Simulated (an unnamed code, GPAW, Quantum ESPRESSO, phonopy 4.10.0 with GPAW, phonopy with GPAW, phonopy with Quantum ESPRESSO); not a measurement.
# KBiS3 (Pm-3m): modes at Γ in several programs, part 2 of 2

Is this structure of KBiS3 (Pm-3m) stable at the zone centre, and do the programs agree?

Quantum ESPRESSO 7.5; DFT LDA, scalar-relativistic, plane waves, PseudoDojo norm-conserving pseudopotentials (first level; the others are named where they enter).

So far. Step 4 (Displaced cells, Quantum ESPRESSO LDA (own cell)): The largest force components lie between 0.0043 and 0.11 eV/Å; forces this small want a tight SCF. Step 5 (From forces to phonons, Quantum ESPRESSO LDA (own cell)): The lowest optical mode at Γ is imaginary, 84i cm⁻¹.

The structure was built from a prototype and need not be the compound's stable phase.

**7. Displaced cells, GPAW LDA (own cell)**

Level of this step: DFT LDA, scalar-relativistic, plane waves, GPAW PAW setups (GPAW).

Input file forces.py:

```python
import os
import numpy as np
from ase.io import read, write
from gpaw import GPAW, PW, FermiDirac
from glob import glob
from ase.parallel import parprint, world

def calculator(label):
    return GPAW(mode=PW(500), xc='LDA', kpts={'size': (8, 8, 8), 'gamma': True}, occupations=FermiDirac(0.1),
                convergence={'forces': 1e-4, 'density': 1e-7}, maxiter=200, txt=label + '.txt')

forces = []
for name in sorted(glob('POSCAR-*')):
    atoms = read(name, format='vasp')
    atoms.calc = calculator(name.replace('POSCAR', 'disp'))
    forces.append(atoms.get_forces())
    parprint(name, 'energy', round(atoms.get_potential_energy(), 6), 'eV  largest force', round(float(abs(forces[-1]).max()), 5), 'eV/A', flush=True)
if world.rank == 0:
    np.save('forces.npy', np.array(forces))
```

Input file POSCAR:

```
K  Bi S 
 1.0000000000000000
     5.1683685999999991    0.0000000000000000    0.0000000000000000
     0.0000000000000000    5.1683685999999991    0.0000000000000000
     0.0000000000000000    0.0000000000000000    5.1683685999999991
 K   Bi  S  
   1   1   3
Direct
  0.0000000000000000  0.0000000000000000  0.0000000000000000
  0.5000000000000000  0.5000000000000000  0.5000000000000000
  0.5000000000000000  0.5000000000000000  0.0000000000000000
  0.5000000000000000  0.0000000000000000  0.5000000000000000
  0.0000000000000000  0.5000000000000000  0.5000000000000000
```

Input file displace.py:

```python
import phonopy
from phonopy.interface.calculator import read_crystal_structure, write_supercells_with_displacements

cell, info = read_crystal_structure('POSCAR', interface_mode='vasp')
ph = phonopy.Phonopy(cell, supercell_matrix=[1, 1, 1], primitive_matrix='P')
ph.generate_displacements(distance=0.02)
write_supercells_with_displacements('vasp', ph.supercell, ph.supercells_with_displacements)
ph.save('phonopy_disp.yaml')
print(len(ph.supercells_with_displacements), 'displaced supercells of', len(ph.supercell), 'atoms')
```

On the command line:

```bash
$ python displace.py
$ mpirun -n 4 gpaw python forces.py
```

Log:

```text
POSCAR-001 energy -21.657269 eV  largest force 0.00472 eV/A
POSCAR-002 energy -21.656582 eV  largest force 0.1064 eV/A
POSCAR-003 energy -21.656724 eV  largest force 0.08915 eV/A
```

Worked out from the results:

* net force left over, by displaced cell: 1.00e-5, 5.00e-5, 1.00e-5 eV/Å

The largest force components lie between 0.0047 and 0.11 eV/Å; forces this small want a tight SCF.

**8. Force constants by phonopy, GPAW LDA (own cell)**

Input file phonons.py:

```python
import numpy as np
import phonopy

ph = phonopy.load('phonopy_disp.yaml', produce_fc=False, is_nac=False)
f = np.load('forces.npy')
ph.forces = f - f.mean(axis=1, keepdims=True)
ph.produce_force_constants()
ph.symmetrize_force_constants()
ph.run_qpoints([[0, 0, 0]])
print('THz', np.round(ph.qpoints.frequencies[0], 3))
ph.set_irreps([0, 0, 0], degeneracy_tolerance=0.05)
ph.show_irreps()
```

On the command line:

```bash
$ python phonons.py
```

Log:

```text
THz [-2.461 -2.461 -2.461 -2.026 -2.026 -2.026 -0.     0.     0.     1.338
  1.338  1.338  7.331  7.331  7.331]

-------------------------------
  Irreducible representations
-------------------------------
q-point: [0. 0. 0.]
Point group: m-3m
Point group at q-point: m-3m

Original rotation matrices:

     1         2         3         4         5         6
 --------  --------  --------  --------  --------  --------
  1  0  0  -1  0  0   0 -1  0   0  1  0  -1  0  0   1  0  0
  0  1  0   0 -1  0   1  0  0  -1  0  0   0 -1  0   0  1  0
  0  0  1   0  0 -1   0  0  1   0  0 -1   0  0  1   0  0 -1

     7         8         9        10        11        12
 --------  --------  --------  --------  --------  --------
  0  1  0   0 -1  0   1  0  0  -1  0  0   0 -1  0   0  1  0
 -1  0  0   1  0  0   0 -1  0   0  1  0  -1  0  0   1  0  0
  0  0  1   0  0 -1   0  0 -1   0  0  1   0  0 -1   0  0  1

    13        14        15        16        17        18
 --------  --------  --------  --------  --------  --------
 -1  0  0   1  0  0   0  1  0   0 -1  0   0  0  1   0  0 -1
  0  1  0   0 -1  0   1  0  0  -1  0  0   1  0  0  -1  0  0
  0  0 -1   0  0  1   0  0 -1   0  0  1   0  1  0   0 -1  0

    19        20        21        22        23        24
 --------  --------  --------  --------  --------  --------
  0  0  1   0  0 -1   0  0  1   0  0 -1   0  0  1   0  0 -1
  0 -1  0   0  1  0  -1  0  0   1  0  0   0  1  0   0 -1  0
  1  0  0  -1  0  0   0 -1  0   0  1  0  -1  0  0   1  0  0

    25        26        27        28        29        30
 --------  --------  --------  --------  --------  --------
  0  0 -1   0  0  1   0  0 -1   0  0  1   0  0 -1   0  0  1
  1  0  0  -1  0  0   0 -1  0   0  1  0  -1  0  0   1  0  0
  0 -1  0   0  1  0  -1  0  0   1  0  0   0  1  0   0 -1  0

    31        32        33        34        35        36
 --------  --------  --------  --------  --------  --------
  0  0 -1   0  0  1   0  1  0   0 -1  0   1  0  0  -1  0  0
[...]
37        38        39        40        41        42
 --------  --------  --------  --------  --------  --------
[...]
43        44        45        46        47        48
 --------  --------  --------  --------  --------  --------
[...]
Transformation matrix:

 1.000  0.000  0.000
 0.000  1.000  0.000
 0.000  0.000  1.000

Rotation matrices after transformation matrix:

     E         i        C4        S4       C4^2       sgh
 --------  --------  --------  --------  --------  --------
[...]
C4        S4       C4^2       sgh       C2        sgd
 --------  --------  --------  --------  --------  --------
[...]
C4^2       sgh       C2        sgd       C3        S6
 --------  --------  --------  --------  --------  --------
[...]
C2        sgd       C3        S6        C4        S4
 --------  --------  --------  --------  --------  --------
[...]
C3        S6        C2        sgd       C3        S6
 --------  --------  --------  --------  --------  --------
[...]
C4        S4        C3        S6        C4        S4
 --------  --------  --------  --------  --------  --------
[...]
0  1  0   0 -1  0   0  0  1   0  0 -1   0  0  1   0  0 -1
  1  0  0  -1  0  0   1  0  0  -1  0  0   0 -1  0   0  1  0

    C3        S6        C2        sgd       C3        S6
 --------  --------  --------  --------  --------  --------
  0 -1  0   0  1  0  -1  0  0   1  0  0   0 -1  0   0  1  0
  0  0  1   0  0 -1   0  0  1   0  0 -1   0  0 -1   0  0  1
 -1  0  0   1  0  0   0  1  0   0 -1  0   1  0  0  -1  0  0

    C2        sgd       C3        S6        C4        S4
 --------  --------  --------  --------  --------  --------
 -1  0  0   1  0  0   0  1  0   0 -1  0   1  0  0  -1  0  0
  0  0 -1   0  0  1   0  0 -1   0  0  1   0  0 -1   0  0  1
  0 -1  0   0  1  0  -1  0  0   1  0  0   0  1  0   0 -1  0

Character table:

  1 (  -2.461): T1u
    ( 3,   0.0) ( 3, 180.0) ( 1,   0.0) ( 1, 180.0) ( 1, 180.0) ( 1,   0.0)
    ( 1,   0.0) ( 1, 180.0) ( 1, 180.0) ( 1,   0.0) ( 1, 180.0) ( 1,   0.0)
    ( 1, 180.0) ( 1,   0.0) ( 1, 180.0) ( 1,   0.0) ( 0,   0.0) ( 0,   0.0)
    ( 1, 180.0) ( 1,   0.0) ( 0,   0.0) ( 0,   0.0) ( 1,   0.0) ( 1, 180.0)
    ( 0,   0.0) ( 0,   0.0) ( 1, 180.0) ( 1,   0.0) ( 0,   0.0) ( 0,   0.0)
    ( 1,   0.0) ( 1, 180.0) ( 0,   0.0) ( 0,   0.0) ( 1,   0.0) ( 1, 180.0)
    ( 0,   0.0) ( 0,   0.0) ( 1, 180.0) ( 1,   0.0) ( 0,   0.0) ( 0,   0.0)
    ( 1, 180.0) ( 1,   0.0) ( 0,   0.0) ( 0,   0.0) ( 1,   0.0) ( 1, 180.0)

  4 (  -2.026): T2u
    ( 3,   0.0) ( 3, 180.0) ( 1, 180.0) ( 1,   0.0) ( 1, 180.0) ( 1,   0.0)
    ( 1, 180.0) ( 1,   0.0) ( 1, 180.0) ( 1,   0.0) ( 1,   0.0) ( 1, 180.0)
    ( 1, 180.0) ( 1,   0.0) ( 1,   0.0) ( 1, 180.0) ( 0,   0.0) ( 0,   0.0)
    ( 1,   0.0) ( 1, 180.0) ( 0,   0.0) ( 0,   0.0) ( 1, 180.0) ( 1,   0.0)
    ( 0,   0.0) ( 0,   0.0) ( 1,   0.0) ( 1, 180.0) ( 0,   0.0) ( 0,   0.0)
    ( 1, 180.0) ( 1,   0.0) ( 0,   0.0) ( 0,   0.0) ( 1, 180.0) ( 1,   0.0)
    ( 0,   0.0) ( 0,   0.0) ( 1,   0.0) ( 1, 180.0) ( 0,   0.0) ( 0,   0.0)
    ( 1,   0.0) ( 1, 180.0) ( 0,   0.0) ( 0,   0.0) ( 1, 180.0) ( 1,   0.0)

  7 (  -0.000): T1u
[...]
10 (   1.338): T1u
[...]
13 (   7.331): T1u
    ( 3,   0.0) ( 3, 180.0) ( 1,   0.0) ( 1, 180.0) ( 1, 180.0) ( 1,   0.0)
    ( 1,   0.0) ( 1, 180.0) ( 1, 180.0) ( 1,   0.0) ( 1, 180.0) ( 1,   0.0)
    ( 1, 180.0) ( 1,   0.0) ( 1, 180.0) ( 1,   0.0) ( 0,   0.0) ( 0,   0.0)
    ( 1, 180.0) ( 1,   0.0) ( 0,   0.0) ( 0,   0.0) ( 1,   0.0) ( 1, 180.0)
    ( 0,   0.0) ( 0,   0.0) ( 1, 180.0) ( 1,   0.0) ( 0,   0.0) ( 0,   0.0)
    ( 1,   0.0) ( 1, 180.0) ( 0,   0.0) ( 0,   0.0) ( 1,   0.0) ( 1, 180.0)
    ( 0,   0.0) ( 0,   0.0) ( 1, 180.0) ( 1,   0.0) ( 0,   0.0) ( 0,   0.0)
    ( 1, 180.0) ( 1,   0.0) ( 0,   0.0) ( 0,   0.0) ( 1,   0.0) ( 1, 180.0)
```

Worked out from the results:

* highest optical zone-centre mode (no LO-TO term): 244.6 cm⁻¹
* lowest optical zone-centre mode: -82.08 cm⁻¹

No LO-TO term; unit eigenvectors of the mass-weighted matrix. Modes at Γ, with each element's share of the kinetic energy (negative means imaginary):

```
mode  frequency (cm⁻¹)  symmetry  K %  Bi %  S %
   1             -82.1       T1u    2    18   81
   2             -82.1       T1u    2    18   81
   3             -82.1       T1u    2    18   81
   4             -67.6       T2u    0     0  100
   5             -67.6       T2u    0     0  100
   6             -67.6       T2u    0     0  100
   7               0.0       T1u   11    61   28
   8               0.0       T1u   11    61   28
   9               0.0       T1u   11    61   28
  10              44.6       T1u   87    12    1
  11              44.6       T1u   87    12    1
  12              44.6       T1u   87    12    1
  13             244.6       T1u    0    10   90
  14             244.6       T1u    0    10   90
  15             244.6       T1u    0    10   90
```

The highest optical mode goes from 245.5 cm⁻¹ in the first level to 244.6 cm⁻¹, in a cell 1.0 % smaller.

**9. Side by side: Quantum ESPRESSO LDA PseudoDojo 64 (own cell) and GPAW LDA 500 (own cell)**

Both runs label their modes, so like is set beside like.

Worked out from the results:

| Item | Value |
| --- | --- |
| root-mean-square difference | 2.49 cm⁻¹ |
| largest difference | 3.57 cm⁻¹ |

Optical modes, paired by symmetry label. Frequencies side by side, by row:

```
q (reciprocal lattice)  mode  Quantum ESPRESSO LDA PseudoDojo 64 (own cell) (cm⁻¹)  GPAW LDA 500 (own cell) (cm⁻¹)
                 0 0 0     1                                                -84.41                          -82.08
                 0 0 0     2                                                -84.41                          -82.08
                 0 0 0     3                                                -84.41                          -82.08
                 0 0 0     4                                                -71.15                          -67.58
                 0 0 0     5                                                -71.15                          -67.58
                 0 0 0     6                                                -71.15                          -67.58
                 0 0 0    10                                                 42.24                           44.62
                 0 0 0    11                                                 42.24                           44.62
                 0 0 0    12                                                 42.24                           44.62
                 0 0 0    13                                                 245.5                           244.6
                 0 0 0    14                                                 245.5                           244.6
                 0 0 0    15                                                 245.5                           244.6
```

The largest difference on the solved modes is 3.6 cm⁻¹, 1.5 % of the first level's highest frequency, on a mode that goes from 71i to 68i cm⁻¹.

**10. All levels side by side**

Results are set side by side.

Optical modes at the zone centre, no LO-TO term. Levels:

```
                                        level  volume (Å³/atom)  highest (cm⁻¹)  median (cm⁻¹)  lowest optical (cm⁻¹)  imaginary modes
Quantum ESPRESSO LDA PseudoDojo 64 (own cell)             27.89           245.5          -14.5                  -84.4                6
                      GPAW LDA 500 (own cell)             27.61           244.6          -11.5                  -82.1                6
```

The highest mode spans 244.6 to 245.5 cm⁻¹ over the rows.

**11. What came out**

```yaml
space_group_after_relaxation: Pm-3m
highest_and_lowest_optical_mode_quantum_espresso_lda_pseudodojo_64_own_cell: 246 and -84 cm⁻¹
highest_and_lowest_optical_mode_gpaw_lda_500_own_cell: 245 and -82 cm⁻¹
highest_optical_zone_centre_mode_no_lo_to_term_first_level: 245.5 cm⁻¹
```

What this shows: With Quantum ESPRESSO LDA the optical modes of KBiS3 at the zone centre run from 84i to 246 cm⁻¹, so the structure is a saddle point at this level. Each in its own relaxed cell, GPAW LDA 500 misses Quantum ESPRESSO LDA PseudoDojo 64 by 1.0 % of its highest frequency (root mean square). Imaginary modes count as negative numbers here; near zero a small change of the force constants moves a frequency far, so these shares overstate differences in soft modes and another measure could rank the levels otherwise. Every level has imaginary modes at the zone centre, so this structure is a saddle point. These are harmonic frequencies at zero temperature: anharmonic shifts and linewidths and thermal expansion are left out. Spin-orbit coupling is left out, which can matter for the heavy elements here. The functional closes or nearly closes the gap here, so the crystal was run with smearing as for a metal, whatever it is in nature. The unnamed code's run uses PAW files made for PBE under another functional. The structure is a hypothetical one, built on a prototype. The electrons are smeared by 0.1 eV in the forces, which acts like an electron temperature; in a metal or semimetal, modes can move by several per cent with it and with the k mesh.

[Host names and launcher messages were left out of these logs when they were recorded.]

[Logs are printed without paths, hosts, clocks, repeated set-up lines and the standing remarks that a program may print on its own settings, such as how far it seeks lower states.]

[Hosts, paths, dates, database ids (printed as entryN), source tags and the programs' standing remarks are cut or masked in the printed files.]
